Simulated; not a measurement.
# Quasiparticle gap of Si3H4C3 (hydrogen-terminated (110) film, 3 layers), part 2 of 2

Wanted: the gap of Si3H4C3 (hydrogen-terminated (110) film, 3 layers) with a many-body correction, and the time that it takes.

LDA, then G0W0 on it, plane waves, PAW. Known limits of the many-body steps: finite bands, screening cutoff and k mesh; no spin-orbit coupling in G0W0.

So far. Step 2 (Bands along the symmetry lines): Over mesh and path the gap is 2.628 eV, from k = Γ to k = (0.500, 0.000, 0.000). The least direct gap found is 2.818 eV, at k = Γ. The program's warnings for this run: xc potential rough in thin density.

### 3. G0W0 on the 6×4×1 mesh

G0W0 replaces the xc potential by a self-energy built once from the orbitals of the start. Levels are corrected in the window of bands that the input names, at points of the mesh.

This step: G0W0 on LDA, plane waves, PAW; PAW set soft_1.

input.yaml

```yaml
crystal:
  lattice:
    - [3.082985566, 0.0, 0.0]
    - [0.0, 4.36, 0.0]
    - [0.0, 0.0, 34.2]
  atoms:
    - { symbol: Si, position: [1.0, 0.0043723488, 0.4558500579] }
    - { symbol: C, position: [1.0, 0.7500028211, 0.5] }
    - { symbol: Si, position: [0.5, 0.5037121265, 0.5] }
    - { symbol: C, position: [0.5, 0.2445739916, 0.4563536953] }
    - { symbol: Si, position: [0.0, 0.0043723488, 0.5441499421] }
    - { symbol: C, position: [0.5, 0.2445739916, 0.5436463047] }
    - { symbol: H, position: [1.0, 0.8080136711, 0.4195746327] }
    - { symbol: H, position: [0.5, 0.3882145997, 0.4296265079] }
    - { symbol: H, position: [1.0, 0.8080136711, 0.5804253673] }
    - { symbol: H, position: [0.5, 0.3882145997, 0.5703734921] }
  periodic: [true, true, false]
kpoints:
  mp_grid: { grid: [6, 4, 1] }
hamiltonian:
  xc: lda
  pseudopotentials: { kind: paw, paw: { folder: soft_1 }, xc_functional: pbe }
scf:
  occupations: { method: fixed }
  convergence: { dr2_threshold: 1.0e-10 }
gw:
  n_empty_bands: 678
  ecut_chi: 75.0
  qp_bands: [v3, c3]
  qp_kpoints: band_edges
  screening: { model: contour_deformation }
```

Launch:

```console
> dft run input.yaml --threads 3 --pin off --max-ram 92160MiB --backend cuda --events-out ev --progress --plain --runs-dir out --devices 1 --max-vram 13GiB
```

Numbers of over 12 decimals in the logs are rounded to 6 here.

What it wrote:

```text
GPUs: using 1 of 1 available (devices: 1).
[...]
GPU FFT provider: cuFFT
GPU libraries: cuBLAS 13.8.2, cuFFT 12.4.0, cuSOLVER 12.3.4
Crystal: 10 atoms, lattice volume = 459.710 Å³
Basis set: ecut = 420 eV, 8967 PW (Γ)
Bands: 24, of which v1, the nominal top of the filled ones, is band 14 counted from 1 (13 counted from 0)
Symmetry: 4 space group operations
[...]
k-points: 12 of 24 (time reversal used)
[...]
GPU buffer pool allocated for 172800 grid points (all kernels)
[...]
SCF iter   1: F=—  HF=-2626.265198 eV  |F-HF|=—  |Δ(HF+E_count)|=         —  Δρ=6.22e-2  dr2=2.27e1  ethr=3.10e-3  ⟨swp⟩=7.9  Hψ=1966  notcnv=0  defer=91
[...]
SCF iter  12: F=-2618.809571 eV  HF=-2618.809571 eV  |F-HF|=7.59e-11  |Δ(HF+E_count)|=  3.68e-11  Δρ=7.01e-8  dr2=4.51e-11  ethr=1.00e-12  ⟨swp⟩=23.9  Hψ=2742  notcnv=0
SCF 1 converged in 12 iterations: F = -2618.809571 eV  dr2 = 4.51e-11
[...]
NSCF: frozen V_eff on 12 k-points, pencils in batches of 32, up to order 96
the band table was solved once the SCF had ended and its energy, with any forces and stress, was formed, with the checks that follow a solve (2175 applications of the Hamiltonian). They found nothing against the state; the energy, forces and stress were not computed again (output.eigenvalues in the input reference)
[...]
NSCF: frozen V_eff on 12 k-points
G₀W₀ screening: q 1/12
[... further progress lines ...]
SCF converged after 12 iterations
Free energy (F): -2618.809571 eV
[...]
Internal energy: -2618.809571 eV  (E = F + TS)
E sigma→0 (E₀):  -2618.809571 eV
Fermi energy:    -5.469936 eV
[...]
--- Band table (eV; the first three rows and the last of 12) ---
  k-point 0: bands = [... 10 lower, -6.4824, -6.4659, -6.1934, -5.4699, -2.6522, -1.1630 (-1.1631°), -0.7877 (-0.7878°), -0.0014 (-0.0039°?), ... 6 higher]
  k-point 1: bands = [... 10 lower, -6.6155, -6.4190, -6.1630, -5.9294, -2.0854, -0.7884 (-0.7884°), -0.4454 (-0.4455°), 0.1507 (0.1505°), ... 6 higher]
  k-point 2: bands = [... 10 lower, -6.9243, -6.7940, -6.3707, -6.2499, -0.9511, -0.4151, -0.2890, 0.1839 (0.1839°), ... 6 higher]
  k-point 11: bands = [... 10 lower, -7.8847, -7.5180, -7.2596, -7.0504, -0.5171, 0.0970, 0.3635, 0.3908, ... 6 higher]
  ° read free of the cell's end (the report's vacuum.weakly_bound_levels)
[...]
--- G₀W₀: contour deformation, 6 samples at zero and on the imaginary axis and 1 off it, 24 q-points, 678 empty bands' worth ---
  eigenvalues of the whole cell's RPA ε∞ on this k-mesh (on a slab, of 1 + 4πα/V) = 1.1524, 1.7521, 1.8552; static W/v taken at q = 0 is 0.686181
  gw.qp_kpoints: band_edges: 5 of 12 stored k-points solved, in 1 pass; an edge of the gap read off the rows below is read off those points alone
    valence top: of the k-points left out ik 4 came nearest to being solved in a further pass, in band 14 (counted from 1, as in the quasiparticle table): it holds the edge there only if its correction is more favourable than any solved in that band by at least 0.738 eV; those differ by 0.660 eV
    conduction bottom: of the k-points left out ik 6 came nearest to being solved in a further pass, in band 15 (counted from 1, as in the quasiparticle table): it holds the edge there only if its correction is more favourable than any solved in that band by at least 0.900 eV; those differ by 0.100 eV
    ik  band        ε_KS         Σx   Σc(E_QP)       V_xc       Z   E_QP_lin       E_QP  E_QP is
     0    12     -6.4659   -18.7213     2.2270   -15.7603  0.7896    -7.2056    -7.2000  root
     0    13     -6.1934   -17.6325     2.1761   -14.4147  0.7951    -7.2467    -7.2351  root
     0    14     -5.4699   -18.5983     1.9776   -16.0488  0.7946    -6.0449    -6.0419  root
     0    15     -2.6522    -6.0131    -3.4266   -10.5272  0.8277    -1.5543    -1.5647  root
     0    16     -1.1630    -4.0639    -2.7450    -7.7728  0.8578    -0.1911    -0.1992  root
     0    17     -0.7877    -1.8706    -1.9046    -4.3927  0.8878    -0.1671    -0.1703  root
     1    12     -6.4190   -18.7600     2.2229   -15.8101  0.7898    -7.1514    -7.1460  root
     1    13     -6.1630   -18.1394     2.1617   -15.1146  0.7933    -7.0337    -7.0261  root
     1    14     -5.9294   -18.5578     2.0767   -15.8555  0.7927    -6.5587    -6.5550  root
     1    15     -2.0854    -5.9060    -3.5051   -10.5269  0.8273    -0.9580    -0.9696  root
     1    16     -0.7884    -4.3640    -2.9126    -8.3021  0.8507     0.2470     0.2371  root
     1    17     -0.4454    -2.4504    -2.2338    -5.4429  0.8737     0.3185     0.3132  root
     5    12     -6.7642   -18.4900     2.3198   -15.3435  0.7893    -7.5982    -7.5910  root
     5    13     -6.6403   -18.1315     2.2267   -15.0320  0.7899    -7.5213    -7.5131  root
     5    14     -6.4905   -18.2382     2.2027   -15.1946  0.7910    -7.3389    -7.3315  root
     5    15     -0.2144    -4.2317    -3.3031    -8.6593  0.8360     0.9245     0.9101  root
     5    16      0.0543    -4.7696    -3.3410    -9.2696  0.8331     1.2284     1.2133  root
     5    17      0.2359    -4.5402    -3.1942    -8.8890  0.8346     1.4061     1.3904  root
     9    12     -8.1851   -18.1741     2.6646   -14.4139  0.7774    -9.2978    -9.2806  root
     9    13     -7.7026   -18.4121     2.5753   -14.9345  0.7830    -8.6148    -8.6048  root
     9    14     -7.2977   -17.2526     2.3435   -13.7197  0.7874    -8.5049    -8.4871  root
     9    15     -2.8421    -6.2977    -3.5478   -10.9675  0.8227    -1.7090    -1.7202  root
     9    16     -1.6978    -7.0294    -3.6338   -11.8165  0.8164    -0.5322    -0.5445  root
     9    17     -0.3861    -5.2667    -3.7471   -10.2650  0.8203     0.8827     0.8650  root
    10    12     -7.8513   -18.4092     2.6369   -14.8140  0.7833    -8.8211    -8.8096  root
    10    13     -7.5385   -18.1112     2.4822   -14.6278  0.7837    -8.5520    -8.5396  root
    10    14     -7.1609   -17.2821     2.3360   -13.7144  0.7884    -8.4115    -8.3925  root
    10    15     -1.5785    -6.3790    -3.6979   -11.2645  0.8207    -0.3774    -0.3908  root
    10    16     -1.4670    -6.7504    -3.7414   -11.7320  0.8143    -0.2112    -0.2268  root
    10    17     -0.8520    -5.5900    -3.6951   -10.5298  0.8253     0.4087     0.3928  root
```

Elapsed: 70 s, on 1 × NVIDIA H100 80GB HBM3 (shared by 6 runs) with 3 threads of AMD EPYC 7R13 (Zen 3), shared host; peak memory 3.2 GiB.

This step gave:

| Quantity | Value |
| --- | --- |
| bands summed | 692 |
| plane waves in the screening matrix | 675 |
| q-points in the mesh | 24 |
| G0W0 gap over the corrected points | 4.322 eV |
| k of the valence top | 0, 0, 0 |
| k of the conduction bottom | -0.5, 0, 0 |
| starting gap on the mesh | 2.628 eV |
| Z at the valence top | 0.7946 |
| Z at the conduction bottom | 0.8227 |
| least direct G0W0 gap over the corrected points | 4.477 eV |

Over 5 of 12 irreducible mesh points the G0W0 gap is 4.322 eV, from k = Γ to k = (-0.500, 0.000, 0.000). The LDA gap of this run on the mesh is 2.628 eV. The two states that bound the G0W0 gap lie that far apart at the start, so the correction of the gap is 4.322 − 2.628 = +1.694 eV.

Labels follow the order of the start: v1 is the top filled band, c1 the lowest empty one; levels that stay degenerate share a row, the window can cut a multiplet, doubted levels are not marked in this list, bands outside the window were not corrected, and the list may be a part of the corrected levels. The levels before and after the correction (eV, zero at the valence-band top of each column):

|  | conduction bottom | valence top |
| --- | --- | --- |
| Kohn-Sham | 2.63 | 0.00 |
| G0W0 | 4.32 | 0.00 |

|  | level | occupation | energy (eV) |
| --- | --- | --- | --- |
| Kohn-Sham | Γ v3 | 2 | -0.996 |
| Kohn-Sham | Γ v2 | 2 | -0.723 |
| Kohn-Sham | Γ v1 | 2 | 0.000 |
| Kohn-Sham | Γ c1 | 0 | 2.818 |
| Kohn-Sham | Γ c2 | 0 | 4.307 |
| Kohn-Sham | Γ c3 | 0 | 4.682 |
| Kohn-Sham | (-0.5 0 0) v3 | 2 | -2.715 |
| Kohn-Sham | (-0.5 0 0) v2 | 2 | -2.233 |
| Kohn-Sham | (-0.5 0 0) v1 | 2 | -1.828 |
| Kohn-Sham | (-0.5 0 0) c1 | 0 | 2.628 |
| Kohn-Sham | (-0.5 0 0) c2 | 0 | 3.772 |
| Kohn-Sham | (-0.5 0 0) c3 | 0 | 5.084 |
| G0W0 | Γ v3 | 2 | -1.158 |
| G0W0 | Γ v2 | 2 | -1.193 |
| G0W0 | Γ v1 | 2 | 0.000 |
| G0W0 | Γ c1 | 0 | 4.477 |
| G0W0 | Γ c2 | 0 | 5.843 |
| G0W0 | Γ c3 | 0 | 5.872 |
| G0W0 | (-0.5 0 0) v3 | 2 | -3.239 |
| G0W0 | (-0.5 0 0) v2 | 2 | -2.563 |
| G0W0 | (-0.5 0 0) v1 | 2 | -2.445 |
| G0W0 | (-0.5 0 0) c1 | 0 | 4.322 |
| G0W0 | (-0.5 0 0) c2 | 0 | 5.497 |
| G0W0 | (-0.5 0 0) c3 | 0 | 6.907 |

The parts of the quasiparticle energy for the two states that bound the G0W0 gap, in eV on the run's own scale (QP = start + Σx + Σc − Vxc, with Σc at the quasiparticle energy):

| edge | k | band | start | Σx | Σc | Vxc | Z | QP |
| --- | --- | --- | --- | --- | --- | --- | --- | --- |
| valence top | Γ | 14 | −5.470 | −18.598 | 1.978 | −16.049 | 0.795 | −6.042 |
| conduction bottom | (-0.500, 0.000, 0.000) | 15 | −2.842 | −6.298 | −3.548 | −10.967 | 0.823 | −1.720 |

### 4. Side by side

Each gap is the least one over the points named; times are wall times on shared hosts, not benchmarks. A G0W0 time includes the run's own self-consistent start. Rows marked * are further runs, not shown as steps, whose inputs differ from the G0W0 step on the same start in the columns given; solver thresholds can differ too. Symmetry makes (0.500, 0.000, 0.000) and (-0.500, 0.000, 0.000) one point.

| level | mesh | files, cutoff | bands summed, screening | points | gap (eV) | valence top | conduction bottom | least direct gap (eV) | time |
| --- | --- | --- | --- | --- | --- | --- | --- | --- | --- |
| LDA | 6×4×1 | soft_1 PAW, 420 eV | - | mesh and path | 2.628 | Γ | (0.500, 0.000, 0.000) | 2.818 | 15 s |
| G0W0@LDA* | 6×4×1 | soft_1 PAW, 420 eV | 288, 41 eV | 8 of 12 irreducible mesh points | 4.062 | Γ | (-0.500, 0.000, 0.000) | 4.230 | 35 s |
| G0W0@LDA | 6×4×1 | soft_1 PAW, 420 eV | 692, 75 eV | 5 of 12 irreducible mesh points | 4.322 | Γ | (-0.500, 0.000, 0.000) | 4.477 | 70 s |

### 5. What came out

| Item | Value |
| --- | --- |
| LDA gap over mesh and path | 2.628 eV, from k = Γ to k = (0.500, 0.000, 0.000) |
| G0W0@LDA gap over 5 of 12 irreducible mesh points | 4.322 eV, from k = Γ to k = (-0.500, 0.000, 0.000) |
| GW settings | 6×4×1 mesh, 678 empty bands, screening to 75 eV, PAW set soft_1 files |
| known limits | finite bands, screening cutoff and k mesh; no spin-orbit coupling in G0W0 |

In words: Over 5 of 12 irreducible mesh points the G0W0 gap is 4.322 eV, from k = Γ to k = (-0.500, 0.000, 0.000). The LDA gap of this run on the mesh is 2.628 eV. The two states that bound the G0W0 gap lie that far apart at the start, so the correction of the gap is 4.322 − 2.628 = +1.694 eV. The valence state moves by −6.042 − (−5.470) = −0.572 eV and the conduction state by −1.720 − (−2.842) = +1.122 eV, on the run's own scale; with 288 bands the edge states move by −0.145 and +1.289 eV, so the split between the edges depends on the bands and cutoff. Both edges that LDA shows over mesh and path lie at k points where levels were corrected. Levels at other points were not corrected, so a lower G0W0 gap elsewhere in the zone is not ruled out. From 288 bands and 41 eV to 692 bands and 75 eV the gap moves by 4.322 − 4.062 = +0.260 eV; bands and screening cutoff rise together, so their parts are not told apart. Two runs can't test a law of convergence, so the limit is not known. The G0W0 runs are scalar-relativistic. No pair of G0W0 runs that differ in the mesh alone is shown (6×4×1 is a supercell whose nearest images lie 17 Å apart), so the error from the mesh is not known here. G0W0 is shown with one set of atomic data (soft_1 PAW), so the error from the files is not known here.

[Paths, hosts, dates, memory and timing lines, banners, echoed tables and standing remarks are left out of the program output.]

[Logs are printed without paths, hosts, clocks, repeated set-up lines and the standing remarks that a program may print on its own settings, such as how far it seeks lower states.]

[Runs of the session that timed out or met a known fault of the program may be left out.]

[Cells called generated may have been cut or substituted from an entry of the Crystallography Open Database or the Materials Project.]

[Hosts, paths, dates, database ids (printed as entryN), source tags and the programs' standing remarks are cut or masked in the printed files.]
